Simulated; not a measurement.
Entries from a set of simulations; values are calculated unless marked as measured.

**V2NO2 MXene bilayer (AB) in a perpendicular field**

The cell holds 10 atoms: 4 O, 4 V and 2 N. Its edges and angles: a = 2.883 Å, b = 2.883 Å, c = 29.480 Å, α = 90.0°, β = 90.0°, γ = 120.0°. Regions: layer 1: V2NO2 MXene, 5 atoms (2 O, 2 V and 1 N); layer 2: V2NO2 MXene, 5 atoms (2 O, 2 V and 1 N). Vacuum lies along c.

```xyz
10
Lattice="2.8826 0.0000 0.0000 -1.4413 2.4964 0.0000 0.0000 0.0000 29.4796" Properties=species:S:1:pos:R:3
O     0.0000    1.6643    9.0000
V     1.4413    0.8321    9.9172
N     0.0000    0.0000   11.1410
V     0.0000    1.6643   12.3641
O     1.4413    0.8321   13.2825
O     1.4413    0.8321   16.1970
V     0.0000    0.0000   17.1155
N     0.0000    1.6643   18.3386
V     1.4413    0.8321   19.5623
O     0.0000    0.0000   20.4796
```

- method: plane-wave DFT, LDA+U, built-in PAW (and 2 further levels or steps)
- program: unnamed code
- settings of one run: cutoff 420 eV, 18×18×1 k-mesh, smearing width 0.02585 eV, collinear spin, 2 layers, stack V2NO2 MXene bilayer (AB), PAW set soft 2, Hubbard terms V d U_eff 2 eV, starting moments -0.01 0.99 -0 -0.99 0.01 -0.01 0.99 0 -0.99 0.01 μB
- cost: 11 runs, 2.5 h in all on 4 threads of Arm Neoverse V1, shared host (the runs of this entry)
- notes: In doubt: warnings of the run leave room for a lower electronic state (in some of the runs), so energies may not be the lowest and differences between runs may mislead. The run is spin-polarised, with a total moment of 0.00 μB a cell (absolute 5.48). The program’s warnings: filled band counts differ across k points, stability check not made and vacuum below Fermi. There is no gap over 0.03 eV, with or without the field. The program flags that a lower electronic or magnetic state may exist in some of these runs, so differences between them are in doubt. The MXene’s terminations sit over the metal atoms of its far layer; the site over carbon or nitrogen, which some compounds prefer, was not run.
- gap without field: none
- work function, upper face: 6.30 eV
- equivalent conductor thickness, atoms held: 12.6 Å
- equivalent conductor thickness, atoms relaxed: 12.9 Å

The induced dipole equals that of a perfect conductor 12.59 Å thick, while the outer atoms lie 11.48 Å apart. Letting the atoms follow the field adds 0.26 Å to the equivalent conductor thickness: the ionic part of the response.

[Logs are printed without paths, hosts, clocks, repeated set-up lines and the standing remarks that a program may print on its own settings, such as how far it seeks lower states.]

[Hosts, paths, dates, database ids (printed as entryN), source tags and the programs' standing remarks are cut or masked in the printed files.]

[Maps of the electrostatic potential energy from the program leave out the sawtooth potential of an applied field or a dipole correction, so their vacuum need not be flat; planar profiles and work functions include it.]
